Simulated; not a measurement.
Records of electronic-structure calculations.

```
! title: Lattice dynamics of ZnSn2 (built on the sites of a database entry of Hf2Zn)
! method: DFT PBEsol, scalar-relativistic, plane waves, PAW
! program: unnamed code
! settings of one run: cutoff 420 eV, 20×20×20 k-mesh, 2×2×2 q-mesh, Methfessel-Paxton occupations, smearing width 0.2 eV, PAW set soft 2
! cost: 5 runs, 26 min in all on 4 threads of Intel Xeon 6975P-C (Granite Rapids), shared host (the runs of this entry)
! notes: The structure was built from a prototype and need not be the compound’s stable phase. The program’s warnings: eigensolver not converged, phonon interpolation lacks quadrupole term and vibrations at or below zero. With no gap, or one that is small against the smearing, the frequencies hang on the k mesh and the smearing, most of all near Kohn anomalies. Spin-orbit coupling is left out, which can matter for the heavy elements here. A phonon run warned that its eigensolver left some bands unconverged in a pass. The starting cell was built on a prototype and not taken from a measurement, so the phase need not exist. [rest of the remark cut]
! space group after relaxation (within 0.01 Å): I4/mmm
! volume per atom: 22.6 Å³
! electronic character: no gap on this mesh
! highest optical mode at the zone centre (no LO-TO term): 125 cm⁻¹
! lowest optical zone-centre mode: 37.0 cm⁻¹
! lowest mode on the q mesh (acoustic modes at Γ apart): -7.7 cm⁻¹
! highest frequency on the path or at a solved wavevector: 130 cm⁻¹
! imaginary modes on the 2×2×2 q mesh: one or more, weakly
CELL_PARAMETERS angstrom
-1.67112 1.67112 6.06009
1.67112 -1.67112 6.06009
1.67112 1.67112 -6.06009
ATOMIC_POSITIONS crystal
Sn 0.64830 0.64830 0.00000
Sn 0.35170 0.35170 0.00000
Zn 0.00000 0.00000 0.00000
```

[Logs are printed without paths, hosts, clocks, repeated set-up lines and the standing remarks that a program may print on its own settings, such as how far it seeks lower states.]

[Hosts, paths, dates, database ids (printed as entryN), source tags and the programs' standing remarks are cut or masked in the printed files.]
